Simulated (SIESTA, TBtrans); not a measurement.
# Transport through 21 atomic layers of GaAs(001), As-terminated, between Ag(100) leads (relaxed at zero bias, lead layers held), part 3 of 3

A study of how the conductance of 21 atomic layers of GaAs(001), As-terminated, between Ag(100) leads (relaxed at zero bias, lead layers held) changes with the level of theory. The current runs along the third cell vector; the first and last atoms are layers of the leads.

SIESTA 5.4.2 and TBtrans 5.4.2; PBE, numerical atomic orbitals (DZP), PseudoDojo norm-conserving files converted to PSML; other levels are named step by step (the session's first sound run).

So far, transmission at the Fermi level: step 5 (transmission at zero bias, case PBE, DZP, periodic) 0.0162. Also open channels of the lead: step 5 1.83.

### Step 6. The junction at zero bias, case basis SZP

This step: PBE, numerical atomic orbitals (SZP), PseudoDojo norm-conserving files converted to PSML; periodic run of the junction (SIESTA 5.4.2).

Changed here: basis SZP. A smaller basis is cheaper as a rule and a larger one more complete; the conductance shows what that is worth. The electrode was run again at this level first.

File DEV.fdf:

```
SystemLabel DEV
NumberOfAtoms 47
NumberOfSpecies 3
%block ChemicalSpeciesLabel
  1 47 Ag
  2 33 As
  3 31 Ga
%endblock ChemicalSpeciesLabel
LatticeConstant 1.0 Ang
%block LatticeVectors
  4.150000 0.000000 0.000000
  0.000000 4.150000 0.000000
  0.000000 0.000000 56.631819
%endblock LatticeVectors
AtomicCoordinatesFormat Ang
%block AtomicCoordinatesAndAtomicSpecies
  0.000000 0.000000 1.037500 1
  2.075000 2.075000 1.037500 1
  2.075000 0.000000 3.112500 1
  0.000000 2.075000 3.112500 1
  0.000000 0.000000 5.187500 1
  2.075000 2.075000 5.187500 1
  2.075000 0.000000 7.262500 1
  0.000000 2.075000 7.262500 1
  -0.000000 0.000000 9.316346 1
  2.075000 2.075000 9.307725 1
  2.075000 0.000000 11.261435 1
  0.000000 2.075000 11.502801 1
  0.000000 0.000000 13.204476 2
  2.075000 -0.000000 14.639157 3
  2.075000 2.075000 16.028198 2
  -0.000000 2.075000 17.421599 3
  0.000000 0.000000 18.819744 2
  2.075000 0.000000 20.227352 3
  2.075000 2.075000 21.632502 2
  0.000000 2.075000 23.044052 3
  -0.000000 -0.000000 24.453302 2
  2.075000 -0.000000 25.867764 3
  2.075000 2.075000 27.281630 2
  0.000000 2.075000 28.692368 3
  -0.000000 -0.000000 30.104073 2
  2.075000 0.000000 31.510799 3
  2.075000 2.075000 32.919505 2
  -0.000000 2.075000 34.325231 3
  -0.000000 -0.000000 35.733461 2
  2.075000 -0.000000 37.135018 3
  2.075000 2.075000 38.529751 2
  0.000000 2.075000 39.920176 3
  -0.000000 -0.000000 41.354863 2
  2.075000 0.000000 43.053939 1
  0.000000 2.075000 43.293103 1
  0.000000 -0.000000 45.239738 1
  2.075000 2.075000 45.248707 1
  2.075000 -0.000000 47.305056 1
  -0.000000 2.075000 47.309814 1
  0.000000 0.000000 49.369319 1
  2.075000 2.075000 49.369319 1
  2.075000 0.000000 51.444319 1
  0.000000 2.075000 51.444319 1
  0.000000 0.000000 53.519319 1
  2.075000 2.075000 53.519319 1
  2.075000 0.000000 55.594319 1
  0.000000 2.075000 55.594319 1
%endblock AtomicCoordinatesAndAtomicSpecies
XC.Functional GGA
XC.Authors PBE
PAO.BasisSize SZP
PAO.EnergyShift 0.01 Ry
PAO.SplitNorm 0.15
Mesh.Cutoff 300 Ry
ElectronicTemperature 300 K
Spin non-polarized
MaxSCFIterations 200
SCF.MustConverge true
SCF.DM.Tolerance 0.0001
SCF.H.Tolerance 0.001 eV
SCF.Mixer.Method Pulay
SCF.Mixer.Weight 0.05
SCF.Mixer.History 10
WriteMullikenPop 1
%block kgrid.MonkhorstPack
  6 0 0 0.0
  0 6 0 0.0
  0 0 2 0.0
%endblock kgrid.MonkhorstPack
%block TS.Elecs
  Left
  Right
%endblock TS.Elecs
%block TS.Elec.Left
  HS ELEC.TSHS
  DM-init bulk
  chemical-potential Left
  semi-inf-direction -A3
  electrode-position 1
  bulk true
  Eta 0.0001 eV
  Out-of-core true
  tbt.Out-of-core false
%endblock TS.Elec.Left
%block TS.Elec.Right
  HS ELEC.TSHS
  DM-init bulk
  chemical-potential Right
  semi-inf-direction +A3
  electrode-position end -1
  bulk true
  Eta 0.0001 eV
  Out-of-core true
  tbt.Out-of-core false
%endblock TS.Elec.Right
%block TS.ChemPots
  Left
  Right
%endblock TS.ChemPots
%block TS.ChemPot.Left
  mu V/2
  contour.eq
    begin
      C-Left
      T-Left
    end
%endblock TS.ChemPot.Left
%block TS.Contour.C-Left
  part circle
  from -110.0 eV + V/2 to -10 kT + V/2
  points 40
  method g-legendre
%endblock TS.Contour.C-Left
%block TS.Contour.T-Left
  part tail
  from prev to inf
  points 10
  method g-fermi
%endblock TS.Contour.T-Left
%block TS.ChemPot.Right
  mu -V/2
  contour.eq
    begin
      C-Right
      T-Right
    end
%endblock TS.ChemPot.Right
%block TS.Contour.C-Right
  part circle
  from -110.0 eV - V/2 to -10 kT - V/2
  points 40
  method g-legendre
%endblock TS.Contour.C-Right
%block TS.Contour.T-Right
  part tail
  from prev to inf
  points 10
  method g-fermi
%endblock TS.Contour.T-Right
TS.Elecs.Neglect.Principal true
TS.Contours.Eq.Pole 2.5 eV
%block TS.Contours.nEq
  neq
%endblock TS.Contours.nEq
%block TS.Contour.nEq.neq
  part line
  from -|V|/2 - 5 kT to |V|/2 + 5 kT
  delta 0.02 eV
  method mid-rule
%endblock TS.Contour.nEq.neq
Diag.ParallelOverK true
SaveElectrostaticPotential true
DM.UseSaveDM true
SolutionMethod diagon
TS.HS.Save true
```

On the command line:

```sh
$ OMP_NUM_THREADS=1 mpirun -n 4 siesta DEV.fdf > szp.scf0.out
```

Output:

```text
[...]
initatomlists: Number of atoms, orbitals, and projectors:     47   632   846
siesta: k-grid: Number of k-points = 46
Attempting to read DM from file... Failed...
InitMesh: MESH = 48 x 48 x 600 = 1382400
[...]
iscf     Eharris(eV)        E_KS(eV)     FreeEng(eV)     dDmax    Ef(eV) dHmax(eV)
[...]
scf:   26  -162174.325907  -162174.325905  -162174.340828  0.000047 -3.056998  0.001778
   scf:   27  -162174.325906  -162174.325906  -162174.340829  0.000037 -3.057029  0.001399
   scf:   28  -162174.325906  -162174.325906  -162174.340829  0.000018 -3.057029  0.001117
   scf:   29  -162174.325906  -162174.325906  -162174.340829  0.000022 -3.057019  0.000892
[...]
SCF Convergence by DM+H criterion
max |DM_out - DM_in|         :     0.0000215524
max |H_out - H_in|      (eV) :     0.0008918152
SCF cycle converged after 29 iterations
siesta:         Total = -162174.325906
siesta:         Fermi =      -3.057019
Job completed
```

Elapsed: 6.7 min, on 4 MPI ranks of Arm Neoverse V2, shared host; peak memory 1.7 GiB.

Numbers from this step:

```yaml
free_energy: -162174.3408 eV
fermi_energy: -3.057 eV
orbitals: 632
lead_step: -0.01011 eV
```

Counted from each run's Fermi level, the end layer's on-site energies lie 0.010 eV from those of the bulk electrode, a small step on average. The largest force on an atom between the electrode layers is 0.54 eV/Å.

### Step 7. Transmission at zero bias, case basis SZP

This step: PBE, numerical atomic orbitals (SZP), PseudoDojo norm-conserving files converted to PSML; Hamiltonian of the periodic cell between leads' self-energies (TBtrans 5.4.2).

File TBT.fdf:

```
TS.Voltage 0 eV
TBT.HS DEV.TSHS
%block TBT.k
  8 0 0 0.0
  0 8 0 0.0
  0 0 1 0.0
%endblock TBT.k
%block TBT.Contour.line
  from -1.02 eV to 1.02 eV
  delta 0.04 eV
  method mid-rule
%endblock TBT.Contour.line
TBT.T.Bulk true
TBT.DOS.Gf true
TBT.T.Eig 3
TBT.Elecs.Eta 0.0001 eV
%include DEV.fdf
```

On the command line:

```sh
$ OMP_NUM_THREADS=1 mpirun -n 4 tbtrans TBT.fdf > szp.tbt0.out
```

Output:

```text
[set-up: chosen lines alone; mixer, timer, moment and ruler lines and repeats of a warning are left out throughout]
                           *  WELCOME TO TBtrans  *
reinit: Reading from file TBT.fdf
reinit: System Label: DEV
tbt: Number of transport k-points = 34
tbt: Electronic temperature (reference)             =  300.0000 K
tbt: No applied bias
tbt:           >> Electrodes <<
tbt: >> Left
tbt:   Chemical shift                               =    0.000000 eV
tbt:   Electronic temperature                       =  300.000000 K
[...]
tbt:   Electronic temperature                       =  300.000000 K
tbt:   Electrode self-energy imaginary Eta          =  0.1000E-03 eV
ts:              >> TBtrans contour <<
 Left principal cell is perfect!
 Right principal cell is perfect!
Region (31): [A]-device
  [ 9 -- 39 ]
  [ 1 -- 8 ]
  [ 9 -- 14 ]
  [ 40 -- 47 ]
  [ 33 -- 39 ]
Region (6): [TRI] device region
tbt: [memory] sum of electrode and sparse: 12.144 MB
tbt: Estimated file size of DEV.TBT.nc: 4.228 MB
[...]
Currents (ensure entire Fermi function window):
Left -> Right, V [V] / I [A]:  0.00000     V /  0.00000     A
Left -> Right, V [V] / P [W]:  0.00000     V /  0.00000     W
```

The job ended after 54 s (4 MPI ranks; peak memory 0.27 GiB).

This step gave:

| Quantity | Value |
| --- | --- |
| transmission at the Fermi level | 0.01524 |
| conductance | 0.01528 G₀ |
| conductance per area | 6.87e12 S/m² |
| thermopower | 4.515 μV/K |

One spin. Transmission against energy, zero at the Fermi level:

```csv
energy (eV),transmission
-1.000,0.113
-0.960,0.0994
-0.880,0.0799
-0.840,0.0283
-0.800,0.0257
-0.720,0.0466
-0.680,0.0879
-0.640,0.0521
-0.560,0.0524
-0.520,0.0217
-0.440,0.0133
-0.400,0.0134
-0.360,0.0141
-0.280,0.0263
-0.240,0.0233
-0.200,0.0177
-0.120,0.0166
-0.080,0.0161
-0.040,0.0157
0.000,0.0152
0.040,0.0149
0.080,0.0146
0.120,0.0144
0.200,0.0144
0.240,0.0146
0.280,0.0150
0.360,0.0162
0.400,0.0170
0.440,0.0179
0.520,0.0205
0.560,0.0225
0.640,0.0291
0.680,0.0350
0.720,0.0439
0.800,0.0780
0.840,0.104
0.880,0.131
0.960,0.184
1.000,0.193
```

The conductance is 0.0153 G0, 5.9 % under that of the case PBE, DZP, periodic. The largest eigenchannels at the Fermi level pass 0.015 and 1.6e-4 (means over the transverse mesh). The thermopower is positive, since T(E) falls through the Fermi level. A single transverse k-point gives 96 % of T at the Fermi level, so the value hangs on the mesh. By hand: Mott's formula S = −(π²k²T/3e) d ln T/dE has the factor 7.33 µV/K × eV at 300 K; T(−0.05 eV) = 0.01576 and T(+0.05 eV) = 0.01480 give a slope of -0.632 per eV and S ≈ 4.63 µV/K, against 4.52 from the full integral. Per area that is a resistance of 0.146 Ω µm².

### Step 8. The ladder of levels

This step: transmission of one junction over levels of basis, functional and code, with cost (SIESTA post-processed).

The levels are set side by side. They share one geometry, unless a row names other leads, so they differ by the settings that each row names.

Times from shared hosts. Ladder, by row:

```csv
level,program,"T at E_F, sum over listed spins",conductance (G0),r.m.s. of T(E) from the first row,"core-minutes, all zero-bias steps"
"PBE, DZP, periodic",TBtrans,0.01622,0.01623,0,79.05
basis SZP,TBtrans,0.01524,0.01528,0.01231,30.85
```

1e-10 stands for smaller values and for energies where a level's lead has no channel. Table of transmission by energy, zero at the Fermi level:

```csv
energy (eV),"PBE, DZP, periodic",basis SZP
-1.000,0.134,0.113
-0.920,0.0989,0.0947
-0.800,0.0273,0.0257
-0.720,0.0421,0.0466
-0.640,0.0720,0.0521
-0.600,0.0584,0.0602
-0.520,0.0313,0.0217
-0.440,0.0127,0.0133
-0.320,0.0150,0.0158
-0.240,0.0257,0.0233
-0.160,0.0175,0.0171
-0.040,0.0165,0.0157
0.000,0.0162,0.0152
0.040,0.0160,0.0149
0.160,0.0157,0.0143
0.240,0.0161,0.0146
0.320,0.0171,0.0155
0.440,0.0202,0.0179
0.520,0.0244,0.0205
0.600,0.0325,0.0252
0.720,0.0621,0.0439
0.800,0.103,0.0780
0.920,0.183,0.162
1.000,0.214,0.193
```

### Step 9. What came out

```json
{"conductance, PBE, DZP, periodic": "0.0162 G₀", "conductance, basis SZP": "0.0153 G₀", "largest force component left on a free atom in the relaxation shown, at its settings": "0.0870 eV/Å"}
```

**Reading.** The conductance is 0.0162 G0 by PBE, DZP, periodic and spans 0.0153 (basis SZP) to 0.0162 G0 (PBE, DZP, periodic) over the 2 levels of the ladder counted here; side tests aren't counted. So the choice hardly matters here. In the case PBE, DZP, periodic the junction passes 0.89 % of what the lead's channels allow. Among rungs that give a conductance the cost spans 31 to 79 core-minutes on shared hosts, where costs within about 30 % count as alike and the number of cycles enters too; among the ladder's rungs the cheapest within 10 % of the conductance by PBE, DZP, periodic is basis SZP, a match at the Fermi level that need not hold over the whole curve. The transverse mesh and the energy step were not refined, so the conductance is not shown to be converged. The barrier is strained to the lead's lattice, with one termination and registry; semilocal functionals give it too small a gap. Of the session's 8 records, 1 is not shown: repeated electrode runs and relaxations, cycles of the same form as earlier ones, some side tests of settings, or summaries that rest on unsound runs.

[Logs are printed without paths, hosts, clocks, repeated set-up lines and the standing remarks that a program may print on its own settings, such as how far it seeks lower states.]

[Hosts, paths, dates, database ids (printed as entryN), source tags and the programs' standing remarks are cut or masked in the printed files.]

[The hand estimate by Mott's formula is printed only where it lies within 25 % of the full integral.]
